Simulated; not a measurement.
# H2O on Al(100), hollow start, 2x2 cell: work function, bands and core levels, part 3 of 5

What would XPS and UPS show for H2O on Al(100), hollow start, 2x2 cell?

DFT, PBE, plane-wave PAW, default files, scalar-relativistic.

So far, work function, upper face (eV): step 2 (the clean face) 4.27; step 3 (relaxing the atoms) 3.33.

## Step 4: Bands by layer

The main run: bands along the zone's path, each state's share in the top and middle regions, the DOS and the planar potential. The cell holds 4 small cells, so the bands are unfolded.

input.yaml reads:

```yaml
crystal:
  lattice:
    - [5.713422792, 0.0, 0.0]
    - [0.0, 5.713422792, 0.0]
    - [0.0, 0.0, 24.78]
  atoms:
    - { symbol: H, position: [0.4759680226, 0.2194848513, 0.7243261334] }
    - { symbol: H, position: [0.2822618901, 0.0287206864, 0.7243755037] }
    - { symbol: O, position: [0.4529635988, 0.0491117205, 0.7217471734] }
    - { symbol: Al, position: [-0.0100093646, -0.0029333571, 0.6284186855] }
    - { symbol: Al, position: [0.498267088, 0.0020850618, 0.6348194709] }
    - { symbol: Al, position: [0.0014629134, 0.4984429113, 0.6305078937] }
    - { symbol: Al, position: [0.5028039355, 0.5106780263, 0.628413998] }
    - { symbol: Al, position: [0.2507198719, 0.2493752514, 0.5481772675] }
    - { symbol: Al, position: [0.7491632994, 0.2505622121, 0.5471997254] }
    - { symbol: Al, position: [0.2494857223, 0.7508876243, 0.5471508277] }
    - { symbol: Al, position: [0.750462454, 0.7496202383, 0.546304912] }
    - { symbol: Al, position: [0.0, 0.0, 0.465698144] }
    - { symbol: Al, position: [0.5, 0.0, 0.465698144] }
    - { symbol: Al, position: [0.0, 0.5, 0.465698144] }
    - { symbol: Al, position: [0.5, 0.5, 0.465698144] }
    - { symbol: Al, position: [0.25, 0.25, 0.384180791] }
    - { symbol: Al, position: [0.75, 0.25, 0.384180791] }
    - { symbol: Al, position: [0.25, 0.75, 0.384180791] }
    - { symbol: Al, position: [0.75, 0.75, 0.384180791] }
    - { symbol: Al, position: [0.0, 0.0, 0.302663438] }
    - { symbol: Al, position: [0.5, 0.0, 0.302663438] }
    - { symbol: Al, position: [0.0, 0.5, 0.302663438] }
    - { symbol: Al, position: [0.5, 0.5, 0.302663438] }
kpoints:
  mp_grid: { grid: [8, 8, 1] }
scf:
  occupations: { method: fermi_dirac, width: 0.05 }
  n_extra_bands: 24
hamiltonian:
  xc: pbe
  pseudopotentials: { kind: paw }
output:
  forces: true
  write_potential: true
  volumetric_format: []
  efg: { contact_densities: true }
  dos:
    projected:
      site_lists:
        adsorbate: [0, 1, 2]
        layer_1: [3, 4, 5, 6]
        layer_2: [7, 8, 9, 10]
        layer_3: [11, 12, 13, 14]
        other_layers: [15, 16, 17, 18, 19, 20, 21, 22]
    de: 0.05
    e_range: [-30, 12]
    method: { smearing: { sigma: 0.15, scheme: gaussian } }
  eigenstates:
    kpoints:
      - [0.0, 0.0, 0.0]
      - [-0.07142857, -0.07142857, 0.0]
      - [-0.14285714, -0.14285714, 0.0]
      - [-0.21428571, -0.21428571, 0.0]
      - [-0.28571429, -0.28571429, 0.0]
      - [-0.35714286, -0.35714286, 0.0]
      # [... 24 more points ...]
      - [0.0, -0.2, 0.0]
      - [0.0, -0.1, 0.0]
    e_range: [-8.0, 4.0]
    unfold:
      supercell_matrix: [[2, 0, 0], [0, 2, 0], [0, 0, 1]]
      layers:
        axis: 3
        edges: [0.141243, 0.412025, 0.412125, 0.591397, 0.591497, 0.885794]
efield:
  axis: 3
  dipole_correction: true
```

On the command line:

```console
$ dft run input.yaml --threads 4 --pin off --max-ram 12288MiB --backend cpu --events-out ev --progress --plain --runs-dir out
```

Numbers of over 12 decimals in the logs are rounded to 6 here.

What it wrote:

```text
[...]
Crystal: 23 atoms, lattice volume = 808.898 Å³
Basis set: ecut = 420 eV, 15903 PW (Γ), exchange–correlation on 80×80×360 points (8 copies of the dense FFT grid, shifted against one another)
Bands: 58, of which v1, the nominal top of the filled ones, is band 34 counted from 1 (33 counted from 0)
Symmetry: 1 space group operations
[...]
k-points: 34 of 64 (time reversal used)
[...]
SCF iter   1: F=—  HF=-11345.664499 eV  |F-HF|=—  |Δ(HF+E_count)|=         —  Δρ=1.49e-3  dr2=2.32e-1  ethr=1.77e-3  p=0.113 e·Å  D=2.53e-2 V/Å  ΔV_dip=-0.63 eV  dr2_dipole=9.82e-2  V_vac-E_F(+/−)=3.50/4.13 eV  ⟨swp⟩=8.9  Hψ=11811  notcnv=0  defer=182
[...]
SCF iter   7: F=-11345.655126 eV  HF=-11345.655126 eV  |F-HF|=7.98e-9  |Δ(HF+E_count)|=   2.11e-7  Δρ=8.57e-7  dr2=1.58e-8  ethr=1.47e-10  p=0.181 e·Å  D=4.06e-2 V/Å  ΔV_dip=-1.01 eV  dr2_dipole=2.78e-10  V_vac-E_F(+/−)=3.29/4.29 eV  ⟨swp⟩=49.4  Hψ=23184  notcnv=0
SCF 1 converged in 7 iterations: F = -11345.655126 eV  dr2 = 1.58e-8
[...]
efield: sawtooth ramp at fractional position 0.9635 (kept from the solve that this one continues, or follows in the run), width 0.1000; the density the first Hamiltonian is built on has a dipole p = 0.181 e·Å; the dipole correction subtracts the counter field D = 4.06e-2 V/Å, which shifts the + side's vacuum level by -1.01 eV against the − side's; the planar-averaged density in the ramp window peaks in size at 3.9e-6 e/Å³
[...]
SCF converged after 7 iterations
Free energy (F): -11345.655126 eV
[...]
Internal energy: -11345.574630 eV  (E = F + TS)
E sigma→0 (E₀):  -11345.614878 eV
Entropy (-TS):   -0.080496 eV (-3.500 meV/atom)
Fermi energy:    1.244986 eV
Dipole field:    D = 0.040607 V/Å  (p = 0.181525 e·Å, saw-weighted, corrected)
Work function:   Φ+ = 3.2884 eV   Φ− = 4.2947 eV
[...]
--- Forces (eV/Å), atoms counted from 1 ---
  atom   1  H      0.00254956    -0.00318913     0.00090677
  atom   2  H      0.00655334    -0.00171706     0.00246718
  atom   3  O     -0.00997349     0.00290371     0.02288263
  atom   4  Al     0.00289449     0.00388543    -0.03586378
  atom   5  Al     0.00172098    -0.00044323    -0.02785692
  atom   6  Al     0.00633529    -0.00675737    -0.00705374
  atom   7  Al    -0.00299352    -0.00303692    -0.03760627
  atom   8  Al    -0.00141984     0.00088307     0.10305981
  atom   9  Al     0.00220080    -0.00680808     0.10378165
  atom  10  Al     0.00683460    -0.00171651     0.10404205
  atom  11  Al    -0.00544046     0.00522130     0.10225648
  atom  12  Al     0.02547803     0.02540047    -0.03433955
  atom  13  Al    -0.01489326     0.01564209     0.04244953
  atom  14  Al     0.01354948    -0.01418206     0.01213718
  atom  15  Al    -0.02359549    -0.02628581    -0.03420405
  atom  16  Al     0.00152898    -0.00146886     0.03668542
  atom  17  Al    -0.00569158     0.00706548     0.03494432
  atom  18  Al    -0.00710785     0.00573850     0.03502894
  atom  19  Al     0.00281332    -0.00262819     0.03824776
  atom  20  Al    -0.00134469    -0.00128768    -0.12529471
  atom  21  Al    -0.00078452     0.00077979    -0.09032460
  atom  22  Al    -0.00053026     0.00048213    -0.12106878
  atom  23  Al     0.00135802     0.00153616    -0.12530340
  max |Σ_I F_I| component: 4.19e-5 eV/Å
--- PAW observables at the nuclei: V_zz in 10²¹ V/m², potentials from the cell's mean, atoms counted from 1 ---
  atom   1  H  V_zz =    +3.740941   η = 0.0985   by run symmetry: allowed
            electrostatic potential = -31.297022 V   contact ρ = 2.933208 e/Å³
  atom   2  H  V_zz =    +3.739952   η = 0.0985   by run symmetry: allowed
            electrostatic potential = -31.296283 V   contact ρ = 2.933046 e/Å³
  atom   3  O  V_zz =   -13.389773   η = 0.8032   by run symmetry: allowed
            electrostatic potential = -612.891190 V   contact ρ = 2157.073635 e/Å³
  atom   4  Al V_zz =    -0.506893   η = 0.6236   by run symmetry: allowed
            electrostatic potential = -1221.844343 V   contact ρ = 10089.097138 e/Å³
  atom   5  Al V_zz =    +1.802563   η = 0.0465   by run symmetry: allowed
            electrostatic potential = -1221.004094 V   contact ρ = 10088.299322 e/Å³
  atom   6  Al V_zz =    +1.017250   η = 0.0671   by run symmetry: allowed
            electrostatic potential = -1221.579321 V   contact ρ = 10089.806632 e/Å³
  atom   7  Al V_zz =    -0.507240   η = 0.6103   by run symmetry: allowed
            electrostatic potential = -1221.845177 V   contact ρ = 10089.100693 e/Å³
  atom   8  Al V_zz =    +0.221724   η = 0.4441   by run symmetry: allowed
            electrostatic potential = -1221.571170 V   contact ρ = 10086.858033 e/Å³
  atom   9  Al V_zz =    +0.347712   η = 0.6213   by run symmetry: allowed
            electrostatic potential = -1221.601260 V   contact ρ = 10086.932340 e/Å³
  atom  10  Al V_zz =    +0.351978   η = 0.6172   by run symmetry: allowed
            electrostatic potential = -1221.602872 V   contact ρ = 10086.934634 e/Å³
  atom  11  Al V_zz =    +0.390975   η = 0.3092   by run symmetry: allowed
            electrostatic potential = -1221.633030 V   contact ρ = 10086.959088 e/Å³
  atom  12  Al V_zz =    +0.113002   η = 0.0589   by run symmetry: allowed
            electrostatic potential = -1221.745548 V   contact ρ = 10087.153175 e/Å³
  atom  13  Al V_zz =    +0.299493   η = 0.0344   by run symmetry: allowed
            electrostatic potential = -1221.687631 V   contact ρ = 10087.076777 e/Å³
  atom  14  Al V_zz =    +0.129162   η = 0.0637   by run symmetry: allowed
            electrostatic potential = -1221.737947 V   contact ρ = 10086.983966 e/Å³
  atom  15  Al V_zz =    +0.113767   η = 0.0449   by run symmetry: allowed
            electrostatic potential = -1221.745581 V   contact ρ = 10087.152397 e/Å³
  atom  16  Al V_zz =    -0.179644   η = 0.0071   by run symmetry: allowed
            electrostatic potential = -1221.644368 V   contact ρ = 10086.774551 e/Å³
  atom  17  Al V_zz =    -0.191122   η = 0.0996   by run symmetry: allowed
            electrostatic potential = -1221.646954 V   contact ρ = 10086.782332 e/Å³
  atom  18  Al V_zz =    -0.191872   η = 0.1014   by run symmetry: allowed
            electrostatic potential = -1221.647024 V   contact ρ = 10086.782246 e/Å³
  atom  19  Al V_zz =    -0.207367   η = 0.0778   by run symmetry: allowed
            electrostatic potential = -1221.648589 V   contact ρ = 10086.780368 e/Å³
  atom  20  Al V_zz =    +1.073225   η = 0.0569   by run symmetry: allowed
            electrostatic potential = -1221.648273 V   contact ρ = 10089.689476 e/Å³
  atom  21  Al V_zz =    +1.074457   η = 0.0098   by run symmetry: allowed
            electrostatic potential = -1221.651002 V   contact ρ = 10089.681870 e/Å³
  atom  22  Al V_zz =    +0.966818   η = 0.0038   by run symmetry: allowed
            electrostatic potential = -1221.655347 V   contact ρ = 10089.667269 e/Å³
  atom  23  Al V_zz =    +1.072759   η = 0.0572   by run symmetry: allowed
            electrostatic potential = -1221.648257 V   contact ρ = 10089.690006 e/Å³
--- Band table (eV; the first three rows and the last of 34) ---
  k-point 0: bands = [... 30 lower, -0.0722, 0.0015, 0.6934, 0.8655, 0.8698, 1.1419, 1.1421, 1.4381, ... 20 higher]
  k-point 1: bands = [... 30 lower, 0.3307, 0.4024, 0.5807, 0.6202, 0.6796, 1.3603, 1.3808, 1.7288, ... 20 higher]
  k-point 2: bands = [... 30 lower, -0.3023, -0.1302, 1.2422, 1.3567, 1.5676, 1.6231, 1.7693, 1.7855, ... 20 higher]
  k-point 33: bands = [... 30 lower, 1.1609, 1.5350, 1.5421, 1.5459, 1.6003, 1.6278, 2.1351, 2.1416, ... 20 higher]
```

It took 1.8 min on 4 threads of AMD EPYC 7R32 (Zen 2), shared host; peak memory 2.5 GiB.

The column dr2 measures how far the density is from self-consistency, as an energy; F and HF (Harris–Foulkes) agree once it is small.

This step gave:

```yaml
free_energy: -11345.6551 eV
energy_at_zero_smearing: -11345.6149 eV
smearing_term_ts: 0.08050 eV
fermi_energy: 1.245 eV
share_of_occupied_states_in_no_projected_shell: 0.0139 of the occupied states in the window
dos_at_the_fermi_level: 9.615 states/eV/cell
work_function_upper_face: 3.289 eV
work_function_lower_face: 4.295 eV
```

A(k,E), total over k along the path and E. Zero: Fermi level.

Ten even steps from '_' (0.09 eV⁻¹) to '@' (4.32 eV⁻¹), each cell a mean:
```
==++++==..__----..**++--::::::::==..::==__::__::______..::**##====**==
--::--==..--==::++====++::......::==--....::..__::::::::::::++==**..--
..::==++**==..::++--::....::::::..::....--__::__::::::::....####==::..
++++##**--::::++--++==____________--::::..____::::::::....--====::++++
##**==--..--++----::::::....__....::==::__..__==....::::::::..**++####
--++==..++++++--::::____..::::::..__..____::::__----::::::..__::%%----
==--++++++--====--__________________::::::....__::::::..______==%%++==
@@%%**::--++----::____________________::::::::::..__________==--::**@@
++**--++==--==....::__________________==::::::::________..==::__::@@++
%%++==++::::--..__..::..__________..::::--::::::____..--==::__..++::%%
**--==::++..__::______..::::..::::..____::--::__======--..__..++..==**
++++==::....____::________......________==--....::::..____..++..--==++
----..--__::______::..______________..::__....==________::++..::==++--
__::--..____::______..::..______..::..____--==......::====..::++==..__
____..__::__....________..::::::..________..::..++++==::..::++----____
____::::__..__....______________________..::--==........--++--==______
______......____....__________________....__..--..::--++==--==________
______::::__::____....____________......____::--++++==--====__________
________::::..::____..................____....::----++++--____________
________::::......____..............____......::++==--..______________
__________::::__....__________________..::__::::______________________
__________....::__..::______________::..__::....______________________
```
Columns: k along the path (Å⁻¹) from 0 to 3.75; rows upwards: E (eV) from -7.7 to 3.39.

A(k,E), top over k along the path and E. Zero: Fermi level.

Ten even steps from '_' (0.03 eV⁻¹) to '@' (0.99 eV⁻¹), each cell a mean:
```
--++**==....==++::%%++==------------++**..--..::______..--==**++==**--
------==..--++--**==****==------==##**::::--....::::----::----++##::--
::--==--##==..::**::::::--++++++----::--++..--__::::::--::..==##++::::
****##**==::::++::++--............::====::__..::::::::..::==----::****
%%##====..==**..::..::==--::..::--====--__::..++....::------..::==@@%%
--++::::++++==::..____..::--==--::....____::--..----------..__..##----
==--==++**::::==..____________________..--::..__------..______========
@@****::..--::::::____________________..--::--::....________==--..++@@
--==::--::--::__..::__________________--::--::::________..==--__::**--
----::==::..::..__..::..__________..::..::::::::__....--++--....**..--
==::==..--____::______::::::::::::::____..----__====++==..__..**..--==
..--::......____::________......______..--::::..--::..____..**..::::..
__....--__::______::..______________..::______++________::**::..--..__
____::....__::______..::..______..::::____..==::....::++++....==..____
________--__....________::::::::::________..::..****++--....==..______
______::__..__::..______________________..::..--........::--....______
________..::____::..__________________..::__..--....::----....________
______..::..--....::::..________....::::....--..====--::::..__________
..........::::::....::::::::::::::::::....::::------::::::............
........::::..--::..::::----::----::....::--..::::::::................
__________..::..--::______......____..::--..::..______________________
..............--..----..............----..--::::......................
```
Columns: k along the path (Å⁻¹) from 0 to 3.75; rows upwards: E (eV) from -7.7 to 3.39.

A(k,E), middle over k along the path and E. Zero: Fermi level.

Ten even steps from '0' (0.01 eV⁻¹) to '9' (2.28 eV⁻¹), each cell a mean:
```
33331022144210003002010100011553243
22231231332300001220010011111242412
12244311322100000211201011111175311
43552113334000000311100111101233134
54321243321100000121010201111117455
24413443220001110010011011111002622
23444333300000000021211011100003842
77423423200000000001111100000032257
55353231110000000004121100001320195
85442321001000000012211100123101428
53325101000111111100211033321013135
55431100100000000000321011100131235
33120100010000000001010300001311363
03200010001100000110033111133114520
00102001000011111000012033321144300
00320101000000000000013311112435000
00011100110000000001101311233450000
00031010011000000011002344325500000
00002101000100001100010233563000000
00002101100011111000010165310000000
00000320110000000001102210000000000
00000111011000000011011100000000000
```
Columns: k along the path (Å⁻¹) from 0 to 3.75; rows upwards: E (eV) from -7.7 to 3.39.

A(k,E), bottom over k along the path and E. Zero: Fermi level.

Ten even steps from '_' (0.01 eV⁻¹) to '@' (1.59 eV⁻¹), each cell a mean:
```
==++++++..__----..**==--::......--....--__::..::______..--++%%====**==
------==..--==::++======........::==--....::....::::--::::--++++**::--
..::====**==..::++::::............::....--__::__::::::::::..##@@==::..
**++%%**--::::++--++==____________::::::..____::::::::..::--==++::++**
##**====..==**::==::::::....____..::==::__..__++..::::------..++**%%##
--**--::++**++--::::____....::....__..____::::..----------..__::%%==--
====++++**--==++::__________________::::::::....------..______==##**==
@@%%**::--++==--::____________________::::::::--....______..==--::++@@
==++--++======....::__________________==::::::::________..==--__::%%==
##++==++::::--..__..::..__________..::::--::::::__....--==::__..++::##
**====::==..__::..____::::::::::::::____::--::__======--..__..++..++**
==++--::....____::..______......______..==--....::::....__..==..--====
::::..::__::______::..______________..::......==________::==..::++==::
__::--..____::______::::....__....::::____::++......::====..::**==..__
____....::__....______..::::::::::..______..--..==++==::..::**--::____
____::--__..__....______________________..::::==........==**----______
______......____....__________________..::__..--::::==**++----________
______::--__::____....____________..::..____::::****++--==--__________
________..::....____..................____....::------==::____________
________..::......____..............____......::----::..______________
__________::--__....__________________....__--::______________________
____________..::__....______________....__::....______________________
```
Columns: k along the path (Å⁻¹) from 0 to 3.75; rows upwards: E (eV) from -7.7 to 3.39.

(Continued in part 4 of 5.)

[Logs are printed without paths, hosts, clocks, repeated set-up lines and the standing remarks that a program may print on its own settings, such as how far it seeks lower states.]

[Hosts, paths, dates, database ids (printed as entryN), source tags and the programs' standing remarks are cut or masked in the printed files.]

[Maps of the electrostatic potential energy from the program leave out the sawtooth potential of an applied field or a dipole correction, so their vacuum need not be flat; work functions include it.]
